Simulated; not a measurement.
# Si on Be(0001): change of the work function

Wanted: Δφ(θ) for Si/Be(0001), starting from the bridge site.

Program: an electronic-structure code. Level of theory: plane-wave DFT, PBE, built-in PAW, in the first sound run; inputs show where later runs differ. Results are calculated unless marked as measured.

## 1. Starting point

The cell holds 4 atoms: 4 Be. Cell: a = 2.290 Å, b = 2.290 Å, c = 23.383 Å, α = 90.0°, β = 90.0°, γ = 60.0°. Vacuum lies along c.

## 2. The clean slab

The bare slab comes first, as the zero from which every change is counted. The two lowest layers are held at bulk places and the upper ones relax. The dipole correction removes the false field that a one-sided slab makes across the periodic vacuum, so each face gets a flat vacuum level of its own.

File input.yaml:

```yaml
crystal:
  lattice:
    - [2.29, 0.0, 0.0]
    - [1.145, 1.9831981747, 0.0]
    - [0.0, 0.0, 23.382645]
  atoms:
    - { symbol: Be, position: [0.6666666667, 0.6666666667, 0.3849008527] }
    - { symbol: Be, position: [0.0, 0.0, 0.4616336176] }
    - { symbol: Be, position: [0.6666666667, 0.6666666667, 0.5383663824] }
    - { symbol: Be, position: [0.0, 0.0, 0.6150991473] }
kpoints:
  mp_grid: { grid: [15, 15, 1] }
hamiltonian:
  xc: pbe
scf:
  occupations: { method: fermi_dirac, width: 0.1 }
  convergence: { dr2_threshold: 1.0e-08 }
efield:
  axis: 3
  dipole_correction: true
  ramp_position: 0.97
  ramp_width: 0.06
relax:
  f_tol: 0.02
  max_steps: 60
  constraints: [{ sites: [0, 1] }]
output:
  write_potential: true
  write_density: true
  volumetric_format: npy
```

The run is started by

```
dft run input.yaml --threads 4 --pin off --max-ram 6144MiB --backend cpu --events-out ev --progress --plain --runs-dir out
```

Numbers of over 12 decimals in the logs are rounded to 6 here.

The program printed:

```text
Engine: dft, aarch64-unknown-linux-gnu
Pseudopotentials: kind: paw
Pseudopotential: Be, paw, valence charge 2, recommended cutoff 420 eV (normal), Be.paw
Functional definition: PBE
  parameter kappa = 0.804
  parameter beta = 0.066725
  exchange = pbe_x(kappa = kappa, mu = beta*pi^2/3)
  correlation = pbe_c(beta = beta)
Crystal: 4 atoms, lattice volume = 106.193 Å³
Basis set: ecut = 420 eV, 2071 PW (Γ), exchange–correlation on 32×32×320 points (8 copies of the dense FFT grid, shifted against one another)
Bands: 8, of which v1, the nominal top of the filled ones, is band 4 counted from 1 (3 counted from 0)
Symmetry: 6 space group operations
k-points: 27 of 225 (time reversal used)
Non-local potential: Be, projectors of the file, l = 0: 2, l = 1: 2, l = 2: 1
PAW form: soft (Blöchl's): semilocal exchange-correlation on the pseudo side does not see the compensation charge
PAW one-centre angular grid: Be, 110 points (default); XC on 64 Gauss nodes
Initial density: superposition of atomic densities (neutral atoms: chi_scale 0, normalization atom), corrected by the library's trained network
Initial wavefunctions: pseudopotential atomic-orbital guess
Functional: x = pbe(κ = 0.804, μ = 0.219515), c = pbe(β = 0.066725)
SCF iter   1: F=—  HF=-370.028287 eV  |F-HF|=—  |Δ(HF+E_count)|=         —  Δρ=2.36e-3  dr2=3.34e-2  ethr=1.77e-3  p=0.000 e·Å  D=4.36e-15 V/Å  ΔV_dip=-0.00 eV  dr2_dipole=1.23e-9  V_vac-E_F(+/−)=5.38/5.38 eV  ⟨swp⟩=10.3  Hψ=2822  notcnv=0
efield: sawtooth ramp at fractional position 0.9700 (set: `efield.ramp_position`, or a place that a band, a saddle search or an elastic batch's reference lends), width 0.0600; the density the first Hamiltonian is built on has a dipole p = 0.000 e·Å; the dipole correction subtracts the counter field D = 4.36e-15 V/Å, which shifts the + side's vacuum level by -0.00 eV against the − side's; the planar-averaged density in the ramp window peaks in size at 3.5e-6 e/Å³
preconditioner: auto → LDOS  [metal: Δε(μ)=0.118 eV  Ē_g=8.103 eV  σ=0.100 eV  W_gap=0.28  n_scr=12 (ndim 8)  ℏωp=10.2 eV  f_vac=0.581  D(μ)=1.58/eV (n_scr^D=12)  β→1.0]
SCF iter   2: F=—  HF=-370.025612 eV  |F-HF|=—  |Δ(HF+E_count)|=   2.67e-3  Δρ=1.36e-3  dr2=6.40e-3  ethr=4.18e-4  p=0.000 e·Å  D=5.60e-5 V/Å  ΔV_dip=-0.00 eV  dr2_dipole=1.15e-6  V_vac-E_F(+/−)=5.32/5.32 eV  ⟨swp⟩=1.9  Hψ=486  notcnv=0
SCF iter   3: F=—  HF=-370.024739 eV  |F-HF|=—  |Δ(HF+E_count)|=   8.74e-4  Δρ=5.25e-4  dr2=1.67e-3  ethr=8.00e-5  p=-0.000 e·Å  D=-6.19e-5 V/Å  ΔV_dip=0.00 eV  dr2_dipole=2.67e-9  V_vac-E_F(+/−)=5.30/5.30 eV  ⟨swp⟩=2.6  Hψ=358  notcnv=0
SCF iter   4: F=—  HF=-370.024552 eV  |F-HF|=—  |Δ(HF+E_count)|=   1.86e-4  Δρ=2.25e-4  dr2=3.28e-4  ethr=2.09e-5  p=0.000 e·Å  D=5.66e-7 V/Å  ΔV_dip=-0.00 eV  dr2_dipole=7.66e-8  V_vac-E_F(+/−)=5.30/5.30 eV  ⟨swp⟩=1.6  Hψ=247  notcnv=0
SCF iter   5: F=—  HF=-370.024512 eV  |F-HF|=—  |Δ(HF+E_count)|=   4.09e-5  Δρ=4.48e-5  dr2=1.42e-5  ethr=4.10e-6  p=-0.000 e·Å  D=-9.57e-6 V/Å  ΔV_dip=0.00 eV  dr2_dipole=2.28e-9  V_vac-E_F(+/−)=5.30/5.30 eV  ⟨swp⟩=2.1  Hψ=302  notcnv=0
SCF iter   6: F=—  HF=-370.024532 eV  |F-HF|=—  |Δ(HF+E_count)|=   2.04e-5  Δρ=7.01e-6  dr2=2.60e-7  ethr=1.78e-7  p=0.000 e·Å  D=2.51e-7 V/Å  ΔV_dip=-0.00 eV  dr2_dipole=6.25e-9  V_vac-E_F(+/−)=5.30/5.30 eV  ⟨swp⟩=2.4  Hψ=333  notcnv=0
SCF iter   7: F=—  HF=-370.024532 eV  |F-HF|=—  |Δ(HF+E_count)|=   1.28e-7  Δρ=9.75e-7  dr2=4.03e-9  ethr=1.25e-10  p=-0.000 e·Å  D=-4.15e-7 V/Å  ΔV_dip=0.00 eV  dr2_dipole=3.49e-10  V_vac-E_F(+/−)=5.30/5.30 eV  ⟨swp⟩=9.2  Hψ=1530  notcnv=0
SCF iter   8: F=-370.024532 eV  HF=-370.024532 eV  |F-HF|=1.08e-9  |Δ(HF+E_count)|=   7.51e-9  Δρ=3.19e-7  dr2=5.70e-10  ethr=5.04e-11  p=0.000 e·Å  D=1.95e-7 V/Å  ΔV_dip=-0.00 eV  dr2_dipole=1.23e-10  V_vac-E_F(+/−)=5.30/5.30 eV  ⟨swp⟩=7.6  Hψ=1245  notcnv=0
SCF 1 converged in 8 iterations: F = -370.024532 eV  dr2 = 5.70e-10
  greatest PAW one-centre occupation: 0.367 electrons in one spin orbital (limit 2), on the Be atom at site 2 (counted from 0), in its partial waves of l = 0
relax step   1: F+E_penalty+E_count = -370.02453214 eV  Δ(F+E_penalty+E_count) = +0.000e0 eV  max|allowed force component| = 1.160e-1 eV/Å  Δτ_max = 0.0000 Å  (8 SCF iters, accepted)
Initial density: handed on by an earlier stage of this run
Initial wavefunctions: those handed on with the density
iter 1 solved again at ethr=6.71e-5 eV; its pass at ethr=3.10e-3 eV (dr2=5.37e-3 eV) is discarded
SCF iter   1: F=—  HF=-370.026842 eV  |F-HF|=—  |Δ(HF+E_count)|=         —  Δρ=8.41e-4  dr2=4.75e-3  ethr=6.71e-5  p=0.000 e·Å  D=1.95e-7 V/Å  ΔV_dip=-0.00 eV  dr2_dipole=1.18e-4  V_vac-E_F(+/−)=5.29/5.29 eV  ⟨swp⟩=2.3  Hψ=1333  notcnv=0
efield: sawtooth ramp at fractional position 0.9700 (set: `efield.ramp_position`, or a place that a band, a saddle search or an elastic batch's reference lends), width 0.0600; the density the first Hamiltonian is built on has a dipole p = 0.000 e·Å; the dipole correction subtracts the counter field D = 1.95e-7 V/Å, which shifts the + side's vacuum level by -0.00 eV against the − side's; the planar-averaged density in the ramp window peaks in size at 3.2e-8 e/Å³
preconditioner: auto → LDOS  [metal: Δε(μ)=0.123 eV  Ē_g=8.100 eV  σ=0.100 eV  W_gap=0.30  n_scr=12 (ndim 8)  ℏωp=10.2 eV  f_vac=0.569  D(μ)=1.69/eV (n_scr^D=12)  β→1.0]
SCF iter   2: F=—  HF=-370.026172 eV  |F-HF|=—  |Δ(HF+E_count)|=   6.70e-4  Δρ=4.70e-4  dr2=6.62e-4  ethr=5.94e-5  p=-0.000 e·Å  D=-5.03e-4 V/Å  ΔV_dip=0.01 eV  dr2_dipole=1.47e-5  V_vac-E_F(+/−)=5.31/5.30 eV  ⟨swp⟩=2.6  Hψ=319  notcnv=0
SCF iter   3: F=—  HF=-370.026154 eV  |F-HF|=—  |Δ(HF+E_count)|=   1.79e-5  Δρ=1.38e-4  dr2=9.67e-5  ethr=8.27e-6  p=0.000 e·Å  D=7.35e-5 V/Å  ΔV_dip=-0.00 eV  dr2_dipole=3.94e-7  V_vac-E_F(+/−)=5.30/5.30 eV  ⟨swp⟩=2.4  Hψ=312  notcnv=0
SCF iter   4: F=—  HF=-370.026167 eV  |F-HF|=—  |Δ(HF+E_count)|=   1.29e-5  Δρ=5.09e-5  dr2=1.59e-5  ethr=1.21e-6  p=0.000 e·Å  D=1.82e-4 V/Å  ΔV_dip=-0.00 eV  dr2_dipole=4.44e-8  V_vac-E_F(+/−)=5.30/5.30 eV  ⟨swp⟩=2.2  Hψ=305  notcnv=0
SCF iter   5: F=—  HF=-370.026165 eV  |F-HF|=—  |Δ(HF+E_count)|=   1.71e-6  Δρ=1.06e-5  dr2=5.26e-7  ethr=1.98e-7  p=0.000 e·Å  D=1.83e-4 V/Å  ΔV_dip=-0.00 eV  dr2_dipole=8.45e-8  V_vac-E_F(+/−)=5.30/5.30 eV  ⟨swp⟩=2.1  Hψ=304  notcnv=0
SCF iter   6: F=—  HF=-370.026166 eV  |F-HF|=—  |Δ(HF+E_count)|=   7.96e-7  Δρ=2.71e-6  dr2=2.58e-8  ethr=6.58e-9  p=0.000 e·Å  D=1.81e-4 V/Å  ΔV_dip=-0.00 eV  dr2_dipole=5.96e-9  V_vac-E_F(+/−)=5.30/5.30 eV  ⟨swp⟩=2.2  Hψ=320  notcnv=0
SCF iter   7: F=-370.026166 eV  HF=-370.026166 eV  |F-HF|=3.93e-9  |Δ(HF+E_count)|=   7.37e-8  Δρ=5.07e-7  dr2=9.43e-10  ethr=1.25e-10  p=0.000 e·Å  D=1.78e-4 V/Å  ΔV_dip=-0.00 eV  dr2_dipole=1.41e-10  V_vac-E_F(+/−)=5.30/5.30 eV  ⟨swp⟩=9.6  Hψ=1276  notcnv=0
SCF 2 converged in 7 iterations: F = -370.026166 eV  dr2 = 9.43e-10
  greatest PAW one-centre occupation: 0.367 electrons in one spin orbital (limit 2), on the Be atom at site 1 (counted from 0), in its partial waves of l = 0
relax step   2: F+E_penalty+E_count = -370.02616632 eV  Δ(F+E_penalty+E_count) = -1.634e-3 eV  max|allowed force component| = 6.199e-2 eV/Å  Δτ_max = 0.0200 Å  (7 SCF iters, accepted)
SCF iter   1: F=—  HF=-370.028049 eV  |F-HF|=—  |Δ(HF+E_count)|=         —  Δρ=1.04e-3  dr2=8.04e-3  ethr=1.02e-3  p=0.000 e·Å  D=1.78e-4 V/Å  ΔV_dip=-0.00 eV  dr2_dipole=3.59e-4  V_vac-E_F(+/−)=5.28/5.29 eV  ⟨swp⟩=3.8  Hψ=987  notcnv=0
efield: sawtooth ramp at fractional position 0.9700 (set: `efield.ramp_position`, or a place that a band, a saddle search or an elastic batch's reference lends), width 0.0600; the density the first Hamiltonian is built on has a dipole p = 0.000 e·Å; the dipole correction subtracts the counter field D = 1.78e-4 V/Å, which shifts the + side's vacuum level by -0.00 eV against the − side's; the planar-averaged density in the ramp window peaks in size at 3.6e-8 e/Å³
preconditioner: auto → LDOS  [metal: Δε(μ)=0.095 eV  Ē_g=8.083 eV  σ=0.100 eV  W_gap=0.23  n_scr=12 (ndim 8)  ℏωp=10.2 eV  f_vac=0.569  D(μ)=1.69/eV (n_scr^D=12)  β→1.0]
SCF iter   2: F=—  HF=-370.026993 eV  |F-HF|=—  |Δ(HF+E_count)|=   1.06e-3  Δρ=6.08e-4  dr2=1.71e-3  ethr=1.01e-4  p=-0.000 e·Å  D=-2.55e-4 V/Å  ΔV_dip=0.01 eV  dr2_dipole=1.58e-4  V_vac-E_F(+/−)=5.32/5.31 eV  ⟨swp⟩=1.8  Hψ=485  notcnv=0
SCF iter   3: F=—  HF=-370.026862 eV  |F-HF|=—  |Δ(HF+E_count)|=   1.30e-4  Δρ=1.87e-4  dr2=2.35e-4  ethr=2.14e-5  p=0.000 e·Å  D=3.99e-4 V/Å  ΔV_dip=-0.01 eV  dr2_dipole=1.89e-5  V_vac-E_F(+/−)=5.30/5.31 eV  ⟨swp⟩=1.9  Hψ=284  notcnv=0
SCF iter   4: F=—  HF=-370.026854 eV  |F-HF|=—  |Δ(HF+E_count)|=   7.86e-6  Δρ=6.43e-5  dr2=2.05e-5  ethr=2.94e-6  p=0.000 e·Å  D=5.23e-4 V/Å  ΔV_dip=-0.01 eV  dr2_dipole=6.64e-7  V_vac-E_F(+/−)=5.30/5.31 eV  ⟨swp⟩=2.1  Hψ=301  notcnv=0
SCF iter   5: F=—  HF=-370.026879 eV  |F-HF|=—  |Δ(HF+E_count)|=   2.47e-5  Δρ=1.69e-5  dr2=7.21e-7  ethr=2.57e-7  p=0.000 e·Å  D=4.79e-4 V/Å  ΔV_dip=-0.01 eV  dr2_dipole=4.20e-9  V_vac-E_F(+/−)=5.30/5.31 eV  ⟨swp⟩=2.7  Hψ=336  notcnv=0
SCF iter   6: F=—  HF=-370.026879 eV  |F-HF|=—  |Δ(HF+E_count)|=   2.09e-7  Δρ=3.52e-6  dr2=8.48e-9  ethr=1.25e-10  p=0.000 e·Å  D=4.64e-4 V/Å  ΔV_dip=-0.01 eV  dr2_dipole=4.45e-10  V_vac-E_F(+/−)=5.30/5.31 eV  ⟨swp⟩=9.0  Hψ=1560  notcnv=0
SCF iter   7: F=-370.026879 eV  HF=-370.026879 eV  |F-HF|=9.06e-9  |Δ(HF+E_count)|=   6.70e-8  Δρ=8.40e-7  dr2=8.67e-10  ethr=1.06e-10  p=0.000 e·Å  D=4.51e-4 V/Å  ΔV_dip=-0.01 eV  dr2_dipole=3.68e-11  V_vac-E_F(+/−)=5.30/5.31 eV  ⟨swp⟩=7.7  Hψ=1295  notcnv=0
SCF 3 converged in 7 iterations: F = -370.026879 eV  dr2 = 8.67e-10
relax step   3: F+E_penalty+E_count = -370.02687926 eV  Δ(F+E_penalty+E_count) = -7.129e-4 eV  max|allowed force component| = 3.147e-3 eV/Å  Δτ_max = 0.0259 Å  (7 SCF iters, accepted)
NSCF: frozen V_eff on 27 k-points
the band table was solved once a step of the walk had ended and its energy, with any forces and stress, was formed, with the checks that follow a solve (2734 applications of the Hamiltonian). They found nothing against the state; the energy, forces and stress were not computed again (output.eigenvalues in the input reference)
WARN: The output density's exchange-correlation potential varies sharply where the density is thin. Do not read a vacuum level from v_tot or v_xc, or from such a field of the output density. On a cell that repeats whose density bears no net charge and no dipole along the vacuum's axis use v_es (v_loc + v_h of the components); under efield.dipole_correction with no amplitude use v_es + v_field, which holds any externa [...]
SCF converged after 7 iterations
Free energy (F): -370.026879 eV
Harris-Foulkes:  -370.026879 eV  (|F-HF|=9.06e-9)
Internal energy: -369.976240 eV  (E = F + TS)
E sigma→0 (E₀):  -370.001560 eV
Entropy (-TS):   -0.050639 eV (-12.660 meV/atom)
Fermi energy:    -1.421154 eV
Dipole field:    D = 0.000440 V/Å  (p = 0.000258 e·Å, saw-weighted, corrected)
Work function:   Φ+ = 5.2976 eV   Φ− = 5.3079 eV
Levels:          The Fermi level and band energies are counted from a zero that moves with the ramp; work functions are not
--- Per-component energies (eV) ---
  E_band       = -41.167291
  E_kinetic    = 77.753308
  E_local      = -2357.664902  (includes V_loc(G=0)·N_el)
  E_nonlocal   = 18.038920
  E_hartree    = 1152.949927
  E_xc         = -76.364721
  E_vxc        = -79.591085  (∫ρ·V_xc dr)
  E_paw        = -238.143816  (= ΣΔE_a)
  E_vpaw       = -5.604100  (= ΣTr[D̂ρ^β])
  E_aug_tail   = -0.000003  (compensation charges beyond the density's cutoff)
  E_efield     = 0.000000  (sawtooth field / dipole correction)
  E_vefield    = -0.000046  (∫n·V_field dr)
  E_ewald      = 1053.455046
  E_smearing   = -0.050639  (= −TS)
  E_closure    = -0.000000  (closes the sum)
  Σ components = -370.026879   (vs F -370.026879, Δ=0.00e0)
--- Forces (eV/Å), atoms counted from 1 ---
  atom   1  Be    -0.00000000    -0.00000000    -0.11938042
  atom   2  Be    -0.00000000     0.00000000     0.11973888
  atom   3  Be     0.00000000    -0.00000000    -0.00314716
  atom   4  Be     0.00000000     0.00000000     0.00279108
  max |Σ_I F_I| component: 2.38e-6 eV/Å
--- Band table (eV; the first three rows and the last of 27) ---
  k-point 0: bands = ["-11.3782", "-9.9671", "-7.8453", "-4.5483", "-3.4143", "2.2580", "3.3064", "4.0845"]
  k-point 1: bands = ["-11.2517", "-9.8391", "-7.7138", "-4.4182", "-3.2555", "2.3616", "3.4662", "4.2341"]
  k-point 2: bands = ["-10.8721", "-9.4558", "-7.3215", "-4.0337", "-2.7803", "2.6563", "3.9417", "4.6843"]
  k-point 26: bands = ["-2.5122", "-1.7725", "-1.7208", "-0.8783", "-0.6366", "-0.5650", "1.4656", "4.2328"]
--- Relaxed structure (3 steps of the walk, 3 accepted, 0 SCFs on fresh bases) ---
  F+E_penalty+E_count = -370.02687926 eV   max|allowed force component| = 3.147e-3 eV/Å
  atoms:
    - { symbol: Be, position: [0.666667, 0.666667, 0.3849008527] }
    - { symbol: Be, position: [0.0, 0.0, 0.4616336176] }
    - { symbol: Be, position: [0.666667, 0.666667, 0.538630] }
    - { symbol: Be, position: [0, 0, 0.617064] }
```

Run time: 2.5 s. Hardware: 4 threads of Arm Neoverse V2, shared host; peak memory 0.38 GiB.

Relaxation path:

```
step  energy less that of the first step (eV)  largest force component (eV/Å)
   1                                   0.0000                          0.1160
   2                                  -0.0016                          0.0620
   3                                  -0.0023                          0.0031
```

The run keeps the 6 symmetry operations that it works with, so distortions that break them were not tested.

The atoms that moved most (Å):

```
atom     dx     dy     dz  length
 Be4  0.000  0.000  0.046   0.046
 Be3  0.000  0.000  0.006   0.006
```

Final coordinates:

```xyz
4
Lattice="2.2900 0.0000 0.0000 1.1450 1.9832 0.0000 0.0000 0.0000 23.3826" Properties=species:S:1:pos:R:3
Be    2.2900    1.3221    9.0000
Be    0.0000    0.0000   10.7942
Be    2.2900    1.3221   12.5946
Be    0.0000    0.0000   14.4286
```

This step gave:

```yaml
energy_at_zero_smearing: -370.0016 eV
work_function_upper_face: 5.298 eV
dipole_along_the_normal: 2.58e-4 e·Å
```

Running mean over 1.794 Å of the planar mean; the ramp of the sawtooth is left out. The electron's electrostatic potential energy less the Fermi level by z:

z (Å), electron's electrostatic potential energy less the Fermi level (eV) and a bar from the least value:
```
      3.0       5.31 ##############################
      3.5       5.31 ##############################
      4.0       5.31 ##############################
      4.5       5.31 ##############################
      5.0       5.31 ##############################
      5.5       5.30 ##############################
      6.0       5.27 ##############################
      6.5       5.17 ##############################
      7.0       4.81 #############################
      7.5       3.55 ##########################
      8.0       0.03 #################
      8.5      -4.20 ######
      9.0      -5.93 #
      9.5      -6.26 
     10.0      -6.34 
     10.5      -6.40 
     11.0      -6.42 
     11.5      -6.41 
     12.0      -6.42 
     12.5      -6.42 
     13.0      -6.26 
     13.5      -6.03 #
     14.0      -6.09 #
     14.5      -5.80 ##
     15.0      -3.71 #######
     15.5       0.69 ##################
     16.0       3.83 ##########################
     16.5       4.89 #############################
     17.0       5.19 ##############################
     17.5       5.27 ##############################
     18.0       5.29 ##############################
     18.5       5.30 ##############################
     19.0       5.30 ##############################
     19.5       5.30 ##############################
     20.0       5.30 ##############################
```

The relaxation took 3 steps and lowered the energy by 0.0023 eV; the largest force on the free atoms ends at 0.0031 eV/Å.

The work function of the upper face is 5.30 eV.

(Part 1 of 5 ends here.)

[Logs are printed without paths, hosts, clocks, repeated set-up lines and the standing remarks that a program may print on its own settings, such as how far it seeks lower states.]

[Hosts, paths, dates, database ids (printed as entryN), source tags and the programs' standing remarks are cut or masked in the printed files.]

[Maps of the electrostatic potential energy from the program leave out the sawtooth potential of an applied field or a dipole correction, so their vacuum need not be flat; planar profiles and work functions include it.]
